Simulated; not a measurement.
**SiSe2 monolayer (2H) under uniaxial strain along the armchair direction, normal to a, with the width clamped**

Aim: how do the optical modes of SiSe2 monolayer (2H) shift and split under this strain?

Main program and level: unnamed code; DFT PBE, scalar-relativistic, plane waves, PAW; PAW set soft_1.

### 1. Starting point

The cell holds 3 atoms: 1 Si and 2 Se. Its edges and angles: a = 3.450 Å, b = 3.450 Å, c = 30.460 Å, α = 90.0°, β = 90.0°, γ = 120.0°. Vacuum lies along c. The height across the vacuum is the one that the program set for its solve, not the one typed.

### 2. A rough relaxation first

A rough relaxation comes first, because large forces or stress need no tight tolerances yet. The program lengthens the typed cell of 20.0 Å along the normal to 30.5 Å, as its cut-off of the electrostatics needs, and moves no atom.

The input, input.yaml:

```yaml
crystal:
  lattice:
    - [3.45, 0.0, 0.0]
    - [-1.725, 2.98779, 0.0]
    - [0.0, 0.0, 20.0]
  atoms:
    - { symbol: Si, position: [0.333333, 0.666667, 0.5] }
    - { symbol: Se, position: [0.666667, 0.333333, 0.58325] }
    - { symbol: Se, position: [0.666667, 0.333333, 0.41675] }
  periodic: [true, true, false]
kpoints:
  mp_grid: { grid: [6, 6, 1] }
hamiltonian:
  xc: pbe
  pseudopotentials: { kind: paw, paw: { folder: soft_1 } }
scf:
  occupations: { method: gaussian, width: 0.1 }
output:
  forces: true
  stress: true
  eigenvalues: true
relax:
  adjacent_minimum: "off"
  f_tol: 0.05
  max_steps: 80
  cell: { stress_2d_tol: 0.02 }
```

Run with:

```
dft run input.yaml --threads 4 --pin off --max-ram 16384MiB --backend cpu --events-out ev --progress --plain --runs-dir out
```

Numbers of over 12 decimals in the logs are rounded to 6 here.

What it wrote:

```text
[...]
F+E_penalty+E_count = -11573.77078099 eV   max|allowed force component| = 8.073e-5 eV/Å   (the final SCF, on the basis selected at the relaxed cell)
  cell:  # Å, volume = 312.7937 Å³
    - [3.443489, 0, 0.0]
    - [-1.721745, 2.982149, 0.0]
    - [0.0, 0.0, 30.46]
  atoms:
    - { symbol: Si, position: [0.333333, 0.666667, 0.328299] }
    - { symbol: Se, position: [0.666667, 0.333333, 0.380410] }
    - { symbol: Se, position: [0.666667, 0.333333, 0.276189] }
[key lines of the parts left out:]
SCF converged after 6 iterations
Free energy (F): -11573.770781 eV
Fermi energy:    -5.167100 eV
P = ½ c Tr σ = 0.0018 N/m
```

The job ended after 10 s (4 threads of Arm Neoverse V1, shared host; peak memory 0.56 GiB).

Step by step:

```tsv
step	energy less that of the first step (eV)	largest force component (eV/Å)	volume (Å³)
1	0.0000	1.0818	313.98
2	0.1773	2.1629	323.62
3	-0.0878	0.2206	315.43
4	-0.0918	0.0389	314.06
5	-0.0922	0.0063	313.17
6	-0.0922	0.0001	312.79
7*	-0.0922	0.0001	312.79
```

Relaxation steps marked * repeat the geometry before them on a plane-wave basis chosen anew for their cell, so energy and pressure can jump there. Relaxation step 2 was tried and not accepted.

Forces are held to the 12 operations that the run works with; a distortion that breaks them can't arise in this run.

```tsv
cell as run	before	after	change
a (Å)	3.450	3.443	-0.2 %
b (Å)	3.450	3.443	-0.2 %
```

The atoms that moved most (Å, along periodic axes as changes of fractional coordinates times the final cell, across vacuum about the mean position):

```tsv
atom	dx	dy	dz	length
Se3	0.000	0.000	0.078	0.078
Se2	0.000	0.000	-0.078	0.078
```

Final coordinates:

```cif
data_structure
_symmetry_space_group_name_H-M 'P 1'
_symmetry_Int_Tables_number 1
_cell_length_a 3.4435
_cell_length_b 3.4435
_cell_length_c 30.4600
_cell_angle_alpha 90.000
_cell_angle_beta 90.000
_cell_angle_gamma 120.000
_cell_volume 312.79
loop_
_atom_site_label
_atom_site_type_symbol
_atom_site_fract_x
_atom_site_fract_y
_atom_site_fract_z
_atom_site_occupancy
Si1 Si 0.33333 0.66667 0.32830 1
Se2 Se 0.66667 0.33333 0.38041 1
Se3 Se 0.66667 0.33333 0.27619 1
```

This step gave:

| Item | Value |
| --- | --- |
| gap on the k-mesh | 0 eV |
| area per atom | 3.423 Å² |

The relaxation ends with a largest force component of 8.1e-5 eV/Å.

### 3. Bringing the structure to rest

The cell and atoms are relaxed, since residual forces and stress would shift the frequencies.

The input, input.yaml:

```yaml
crystal:
  lattice:
    - [3.4434891696, 0.0, 0.0]
    - [-1.7217445848, 2.9821490985, 0.0]
    - [0.0, 0.0, 30.46]
  atoms:
    - { symbol: Si, position: [0.3333333333, 0.6666666667, 0.3282994091] }
    - { symbol: Se, position: [0.6666666667, 0.3333333333, 0.3804096425] }
    - { symbol: Se, position: [0.6666666667, 0.3333333333, 0.2761891757] }
  periodic: [true, true, false]
kpoints:
  mp_grid: { grid: [15, 15, 1] }
hamiltonian:
  xc: pbe
  pseudopotentials: { kind: paw, paw: { folder: soft_1 } }
scf:
  occupations: { method: gaussian, width: 0.1 }
output:
  forces: true
  stress: true
  eigenvalues: true
  write_density: true
  write_potential: true
  elf: true
  volumetric_format: npy
relax:
  adjacent_minimum: "off"
  f_tol: 0.005
  max_steps: 80
  cell: { stress_2d_tol: 0.02 }
```

What it wrote:

```text
[...]
Crystal: 3 atoms, lattice volume = 312.794 Å³
Basis set: ecut = 420 eV, 6065 PW (Γ), exchange–correlation on 48×48×432 points (8 copies of the dense FFT grid, shifted against one another)
Bands: 22, of which v1, the nominal top of the filled ones, is band 18 counted from 1 (17 counted from 0)
Symmetry: 12 space group operations
[...]
k-points: 27 of 225 (time reversal used)
[...]
SCF iter   7: F=-11573.769770 eV  HF=-11573.769769 eV  |F-HF|=1.59e-7  |Δ(HF+E_count)|=   6.40e-7  Δρ=4.61e-6  dr2=9.56e-8  ethr=2.78e-10  ⟨swp⟩=17.8  Hψ=6732  notcnv=0
SCF 1 converged in 7 iterations: F = -11573.769770 eV  dr2 = 9.56e-8
[...]
relax step   1: F+E_penalty+E_count = -11573.76976953 eV  Δ(F+E_penalty+E_count) = +0.000e0 eV  max|allowed force component| = 7.395e-2 eV/Å  Δτ_max = 0.0000 Å  P = -0.210 N/m  Ω = 312.794 Å³  fix = [c, alpha, beta]  reactions: c +0.000 N/m  (7 SCF iters, dr2 threshold 1.00e-7 eV, accepted)
Crystal: 3 atoms, lattice volume = 309.944 Å³
Basis set: ecut = 420 eV, 6041 PW (Γ), exchange–correlation on 48×48×432 points (8 copies of the dense FFT grid, shifted against one another)
[...]
SCF iter   5: F=-11573.768007 eV  HF=-11573.768007 eV  |F-HF|=6.03e-8  |Δ(HF+E_count)|=   4.52e-7  Δρ=2.91e-6  dr2=2.27e-8  ethr=8.33e-10  ⟨swp⟩=18.6  Hψ=6400  notcnv=0
SCF 2 converged in 5 iterations: F = -11573.768007 eV  dr2 = 2.27e-8
  Residual-converged pass: ⟨swp⟩=1.1  Hψ=705  notcnv=0  max |occ|·‖R‖ = 7.0e-9 eV (tolerance 1.0e-8 eV)  dr2=2.27e-8  dr2_onsite=1.39e-8  max |Δocc| = 4.8e-12
[...]
relax step   2: F+E_penalty+E_count = -11573.76800728 eV  Δ(F+E_penalty+E_count) = +1.762e-3 eV  max|allowed force component| = 1.667e-1 eV/Å  Δτ_max = 0.0194 Å  P = +0.158 N/m  Ω = 309.944 Å³  energy of the carried Pulay correction = +3.617e-5 eV  fix = [c, alpha, beta]  (5 SCF iters, dr2 threshold 3.00e-7 eV, rejected (line search))
Crystal: 3 atoms, lattice volume = 311.620 Å³
[...]
SCF iter   8: F=-11573.770497 eV  HF=-11573.770497 eV  |F-HF|=5.46e-11  |Δ(HF+E_count)|=  7.44e-10  Δρ=2.87e-8  dr2=2.10e-12  ethr=1.00e-12  ⟨swp⟩=12.4  Hψ=4752  notcnv=0
SCF 3 converged in 8 iterations: F = -11573.770497 eV  dr2 = 2.10e-12
relax step   3: F+E_penalty+E_count = -11573.77049668 eV  Δ(F+E_penalty+E_count) = -7.272e-4 eV  max|allowed force component| = 1.195e-2 eV/Å  Δτ_max = 0.0067 Å  P = -0.043 N/m  Ω = 311.620 Å³  energy of the carried Pulay correction = +1.485e-5 eV  fix = [c, alpha, beta]  reactions: c -0.000 N/m  (8 SCF iters, accepted)
[...]
relax step   4: F+E_penalty+E_count = -11573.77051712 eV  Δ(F+E_penalty+E_count) = -2.044e-5 eV  max|allowed force component| = 9.215e-5 eV/Å  Δτ_max = 0.0007 Å  P = +0.001 N/m  Ω = 311.411 Å³  energy of the carried Pulay correction = +1.750e-5 eV  fix = [c, alpha, beta]  reactions: c +0.000 N/m  (4 SCF iters, dr2 threshold 8.92e-9 eV, accepted)
[...]
SCF iter   6: F=-11573.770500 eV  HF=-11573.770500 eV  |F-HF|=6.37e-11  |Δ(HF+E_count)|=  5.46e-12  Δρ=9.73e-9  dr2=2.11e-13  ethr=1.00e-12  ⟨swp⟩=7.1  Hψ=2745  notcnv=0
SCF 5 converged in 6 iterations: F = -11573.770500 eV  dr2 = 2.11e-13
relax step   5: F+E_penalty+E_count = -11573.77049971 eV  Δ(F+E_penalty+E_count) = +1.741e-5 eV  max|allowed force component| = 1.129e-4 eV/Å  Δτ_max = 0.0000 Å  P = +0.001 N/m  Ω = 311.411 Å³  fix = [c, alpha, beta]  reactions: c +0.000 N/m  stress off target by 1.29e-3 N/m on what of the cell is left free  SCF on the basis re-selected at this cell (its energy is not comparable with the rows above)  (6 SCF iters)
[...]
SCF converged after 6 iterations
Free energy (F): -11573.770500 eV
[...]
Internal energy: -11573.763601 eV  (E = F + TS)
E sigma→0 (E₀):  -11573.767050 eV
Entropy (-TS):   -0.006899 eV (-2.300 meV/atom)
Fermi energy:    -5.218407 eV
[...]
--- Forces (eV/Å), atoms counted from 1 ---
  atom   1  Si     0.00000000    -0.00000000     0.00000000
  atom   2  Se    -0.00000000     0.00000000     0.00011289
  atom   3  Se     0.00000000     0.00000000    -0.00011289
  max |Σ_I F_I| component: 1.85e-17 eV/Å
--- 2D stress c σ (N/m, compression-positive) ---
        0.001293      -0.000000       0.000000
        0.000000       0.001293       0.000000
        0.000000       0.000000       0.000000
  P = ½ c Tr σ = 0.0013 N/m
--- Band table (eV; the first three rows and the last of 27) ---
  k-point 0: bands = [... 14 lower, -6.1862, -6.1862, -4.8013, -4.8013, -4.0610, -1.7269, -1.7269, -1.1108]
  k-point 1: bands = [... 14 lower, -6.8095, -6.3163, -5.2269, -4.8799, -3.6563, -1.8711 (-1.8711°), -1.5624, -0.8478]
  k-point 2: bands = [... 14 lower, -7.6544, -6.6385, -6.1269, -5.0889, -3.3640, -2.0104, -1.1714, -0.4239]
  k-point 26: bands = [... 14 lower, -10.0885, -9.3627, -8.6978, -5.7183, -4.5541, -3.2332, 0.0607, 1.0179]
  ° read free of the cell's end (the report's vacuum.weakly_bound_levels)
--- Relaxed structure (4 steps of the walk, 3 accepted, 1 SCFs on fresh bases) ---
[...]
cell:  # Å, volume = 311.4114 Å³
    - [3.435872, -8.456435971432956e-19, 0]
    - [-1.717936, 2.975553, 0]
    - [0, 0, 30.46]
  atoms:
    - { symbol: Si, position: [0.333333, 0.666667, 0.3282994091] }
    - { symbol: Se, position: [0.666667, 0.333333, 0.380604] }
    - { symbol: Se, position: [0.666667, 0.333333, 0.275995] }
```

It took 27 s on 4 threads; peak memory 0.65 GiB.

Step by step:

```tsv
step	energy less that of the first step (eV)	largest force component (eV/Å)	volume (Å³)
1	0.0000	0.0740	312.79
2	0.0018	0.1667	309.94
3	-0.0007	0.0119	311.62
4	-0.0007	0.0001	311.41
5*	-0.0007	0.0001	311.41
```

Relaxation steps marked * repeat the geometry before them on a plane-wave basis chosen anew for their cell, so energy and pressure can jump there. Relaxation step 2 was tried and not accepted.

The run keeps the 12 symmetry operations that it works with, so distortions that break them were not tested.

```tsv
cell as run	before	after	change
a (Å)	3.443	3.436	-0.2 %
b (Å)	3.443	3.436	-0.2 %
```

Final coordinates:

```xyz
3
Lattice="3.4359 0.0000 0.0000 -1.7179 2.9756 0.0000 0.0000 0.0000 30.4600" Properties=species:S:1:pos:R:3
Si    0.0000    1.9837   10.0000
Se    1.7179    0.9919   11.5932
Se    1.7179    0.9919    8.4068
```

Numbers from this step:

```
area per atom : 3.408 Å²
```

Electrostatic potential energy in the ac plane at fractional y = 0.333, with atoms of Se within 0.2 Å of it. With pseudopotentials it is smooth inside the atoms' cores, unlike the true potential.

Ten even steps from '0' (-18 eV) to '9' (0 eV), each cell a mean:
```
99999999999999
99999999999999
99999999999999
99999999999999
99999999999999
99999999999999
99999999999999
99999999999999
99999999999999
99999999999999
99999999999999
99999999999999
99999999999999
99999999888899
78887410455202
65556543333235
55555543333345
68887400465102
99999998878889
99999999999999
99999999999999
99999999999999
99999999999999
99999999999999
```
Columns run along a (3.4 Å; values clipped at the 3rd and 97th percentile), rows up along c (30.5 Å). Atoms in or near the plane, at fractional coordinates: Se at (0.67, 0.38), Se at (0.67, 0.28).

Valence density in the ac plane at fractional y = 0.333, with atoms of Se within 0.2 Å of it. It is the smooth field of the valence electrons, not physical close to the nuclei.

Ten steps, logarithmic in the rise over the least value, from '_' (0 e/Å³) to '@' (23 e/Å³), each cell a mean:
```
____________________________
____________________________
____________________________
____________________________
____________________________
____________________________
____________________________
____________________________
____________________________
____________________________
____________________________
____________________________
____________________________
____________________________
..______....::++%%@@@@**--::
............::--==++++--::::
............::::--====--::::
....____..::::++%%@@@@**--::
________________........____
____________________________
____________________________
____________________________
____________________________
____________________________
```
Columns run along a (3.4 Å), rows up along c (30.5 Å). Atoms in or near the plane, at fractional coordinates: Se at (0.67, 0.38), Se at (0.67, 0.28).

ELF in the ac plane at fractional y = 0.333, with atoms of Se within 0.2 Å of it. It is the smooth field of the valence electrons, not physical close to the nuclei.

Ten even steps from '0' (0.00) to '9' (0.78), each cell a mean:
```
00000000000000
00000000000000
00000000000000
00000000000000
00000000000000
00000000000000
00000000000000
00000000000000
00000000000000
00000000000000
00000000000000
00000000000000
00000000111000
20001468899875
73125899766899
75556777655677
76556776555667
73126998655899
30002478999986
00000001111100
00000000000000
00000000000000
00000000000000
00000000000000
```
Columns run along a (3.4 Å), rows up along c (30.5 Å). Atoms in or near the plane, at fractional coordinates: Se at (0.67, 0.38), Se at (0.67, 0.28).

### 4. Tight relaxation

Phonons need small forces and stress, so the relaxation is finished with tight tolerances on 15×15×1 k points.

The input, input.yaml:

```yaml
crystal:
  lattice:
    - [3.4358722892, 0.0, 0.0]
    - [-1.7179361446, 2.9755526866, 0.0]
    - [0.0, 0.0, 30.46]
  atoms:
    - { symbol: Si, position: [0.3333333333, 0.6666666667, 0.3282994091] }
    - { symbol: Se, position: [0.6666666667, 0.3333333333, 0.3806042055] }
    - { symbol: Se, position: [0.6666666667, 0.3333333333, 0.2759946127] }
  periodic: [true, true, false]
kpoints:
  mp_grid: { grid: [15, 15, 1] }
hamiltonian:
  xc: pbe
  pseudopotentials: { kind: paw, paw: { folder: soft_1 } }
scf:
  occupations: { method: methfessel_paxton, width: 0.2 }
output:
  forces: true
  stress: true
  eigenvalues: true
relax:
  adjacent_minimum: "off"
  f_tol: 0.001
  max_steps: 60
  cell: { stress_2d_tol: 0.002 }
```

What it wrote:

```text
[...]
Crystal: 3 atoms, lattice volume = 311.411 Å³
Basis set: ecut = 420 eV, 6065 PW (Γ), exchange–correlation on 48×48×432 points (8 copies of the dense FFT grid, shifted against one another)
Bands: 22, of which v1, the nominal top of the filled ones, is band 18 counted from 1 (17 counted from 0)
Symmetry: 12 space group operations
[...]
° read free of the cell's end (the report's vacuum.weakly_bound_levels)
--- Relaxed structure (3 steps of the walk, 2 accepted, 1 SCFs on fresh bases) ---
[...]
cell:  # Å, volume = 311.4189 Å³
    - [3.435914, 0.0, 0.0]
    - [-1.717957, 2.975589, 0.0]
    - [0.0, 0.0, 30.46]
  atoms:
    - { symbol: Si, position: [0.333333, 0.666667, 0.328299] }
    - { symbol: Se, position: [0.666667, 0.333333, 0.380602] }
    - { symbol: Se, position: [0.666667, 0.333333, 0.275997] }
[key lines of the parts left out:]
SCF converged after 9 iterations
Free energy (F): -11573.767658 eV
Fermi energy:    -5.212870 eV
P = ½ c Tr σ = -0.0001 N/m
```

Elapsed: 21 s, on 4 threads; peak memory 0.65 GiB; 81 s of CPU time.

Little changed from the start: no atom moved by 0.005 Å and no cell edge by 0.1 %.

The largest force component left is 0.0065 meV/Å, within the tolerances set.

### 5. Modes at rest

The force constants come from the linear response of the density to a displacement.

The modes at rest are the reference of the series.

input.yaml, the sections that differ from step 4:

```yaml
crystal:
  lattice:
    - [3.4359137026, 0.0, 0.0]
    - [-1.7179568513, 2.9755885516, 0.0]
    - [0.0, 0.0, 30.46]
  atoms:
    - { symbol: Si, position: [0.3333333333, 0.6666666667, 0.3282994091] }
    - { symbol: Se, position: [0.6666666667, 0.3333333333, 0.3806015592] }
    - { symbol: Se, position: [0.6666666667, 0.3333333333, 0.275997259] }
  periodic: [true, true, false]
output:
  eigenvalues: true
phonons:
  method: dfpt
# kpoints, hamiltonian, scf: as in step 4
# relax: removed
```

What it wrote:

```text
Warning: crystal.symmetry: narrowed to the stabiliser of the run's FFT grids — unitary ops 12 → 6. A phonons.method: dfpt run fills in the rows of the dynamical matrix that it does not solve by its symmetry operations, which is exact only for operations that map its FFT grids onto themselves: filled in by any other, the frequencies could depend on the order in which like atoms are typed, or, by more than the grids' own error, on where the crystal sits among the grids' points. Excluded: 6 operations. The run can therefore solve more perturbations, solve them on more k-points, or both, and cost more. [rest of the remark cut]
[...]
Crystal: 3 atoms, lattice volume = 311.419 Å³
Basis set: ecut = 420 eV, 6065 PW (Γ), exchange–correlation on 48×48×432 points (8 copies of the dense FFT grid, shifted against one another)
Bands: 22, of which v1, the nominal top of the filled ones, is band 18 counted from 1 (17 counted from 0)
Symmetry: 12 space group operations
k-points: 64 of 225 (irreducible under 2 space group operations, time reversal used)
[...]
SCF iter  10: F=-11573.767658 eV  HF=-11573.767658 eV  |F-HF|=7.82e-11  |Δ(HF+E_count)|=  6.58e-10  S|Δr|=    0.00e0  Δρ=1.57e-8  dr2=7.83e-13  ethr=1.00e-12  ⟨swp⟩=15.8  Hψ=11073  notcnv=0
SCF 1 converged in 10 iterations: F = -11573.767658 eV  dr2 = 7.83e-13
[...]
DFPT response loops at Γ: preconditioner auto → none (partly filled bands, converged f_vac=0.765); β = 0.50; Broyden in place of MSR1
SCF converged after 10 iterations
[...]
Free energy (F): -11573.767658 eV
[...]
Internal energy: -11573.765128 eV  (E = F + TS)
E sigma→0 (E₀):  -11573.767026 eV
Entropy (-TS):   -0.002530 eV (-0.843 meV/atom)
Fermi energy:    -5.212870 eV
[...]
--- Band table (eV; the first three rows and the last of 64) ---
  k-point 0: bands = [... 14 lower, -6.1868, -6.1868, -4.8014, -4.8014, -4.0614, -1.7275, -1.7275, -1.1110]
  k-point 1: bands = [... 14 lower, -6.8100, -6.3169, -5.2270, -4.8800, -3.6566, -1.8717 (-1.8717°), -1.5630, -0.8479]
  k-point 2: bands = [... 14 lower, -7.6541, -6.6390, -6.1270, -5.0890, -3.3642, -2.0107, -1.1719, -0.4240]
  k-point 63: bands = [... 14 lower, -9.8546, -9.5841, -7.4891, -6.1083, -4.3019, -2.3372, -0.5268, -0.0214]
  ° read free of the cell's end (the report's vacuum.weakly_bound_levels)
--- Phonons (Γ-DFPT): 6 representative perturbations + reference, on 64 of 225 k-points (Σ response iterations 23) ---
  ASR residual: 1.576e-5 → 0.000e0 eV/Å²; symmetrization residual: 6.315e-6 eV/Å²
  The last average, over the group as it would stand without the narrowing to the FFT grids, took up to 7.695e-7 eV/Å² of the zone centre's force constants
  ASR residual per site (eV/Å²): 1.58e-5 3.35e-6 1.97e-6
  Γ frequencies (cm⁻¹): -106.71 -106.71 0.00 0.00 0.00 202.08 202.08 215.96 355.86
  non-analytic LO–TO correction: not included (Born effective charges unavailable; polar crystals: no LO–TO splitting at Γ)
```

Wall time 80 s (4 threads); peak memory 1.7 GiB.

Numbers from this step:

- sum-rule residual before enforcement: 1.58e-5 eV/Å²
- point group: -6m2
- highest optical mode at the zone centre (no LO-TO term): 355.9 cm⁻¹
- lowest optical zone-centre mode: -106.7 cm⁻¹

Patterns of degenerate modes are one choice out of their space. Modes at Γ, with each element's share of the kinetic energy (negative means imaginary):

```tsv
mode	frequency (cm⁻¹)	symmetry	Si %	Se %
1	-106.7	E''	0	100
2	-106.7	E''	0	100
3	0.0	acoustic	15	85
4	0.0	acoustic	15	85
5	0.0	acoustic	15	85
6	202.1	E'	85	15
7	202.1	E'	85	15
8	216.0	A1'	0	100
9	355.9	A2''	85	15
```

Displacements in mode 1 (-106.7 cm⁻¹), the largest set to 1:
```
Si1  0.00  0.00  0.00
Se2  1.00  0.47  0.00
Se3 -1.00 -0.47  0.00
```

Displacements in mode 6 (202.1 cm⁻¹), the largest set to 1:
```
Si1  1.00  0.00  0.00
Se2 -0.18  0.00  0.00
Se3 -0.18  0.00  0.00
```

Before it was imposed, the acoustic sum rule was missed by 1.6e-5 eV/Å². Small misses are needed for a sound result but don't prove that mesh and cutoff are converged. The lowest optical mode is imaginary, 106.7i cm⁻¹, so the energy falls along it.

[end of part 1 of 2]

[Logs are printed without paths, hosts, clocks, repeated set-up lines and the standing remarks that a program may print on its own settings, such as how far it seeks lower states.]

[Hosts, paths, dates, database ids (printed as entryN), source tags and the programs' standing remarks are cut or masked in the printed files.]
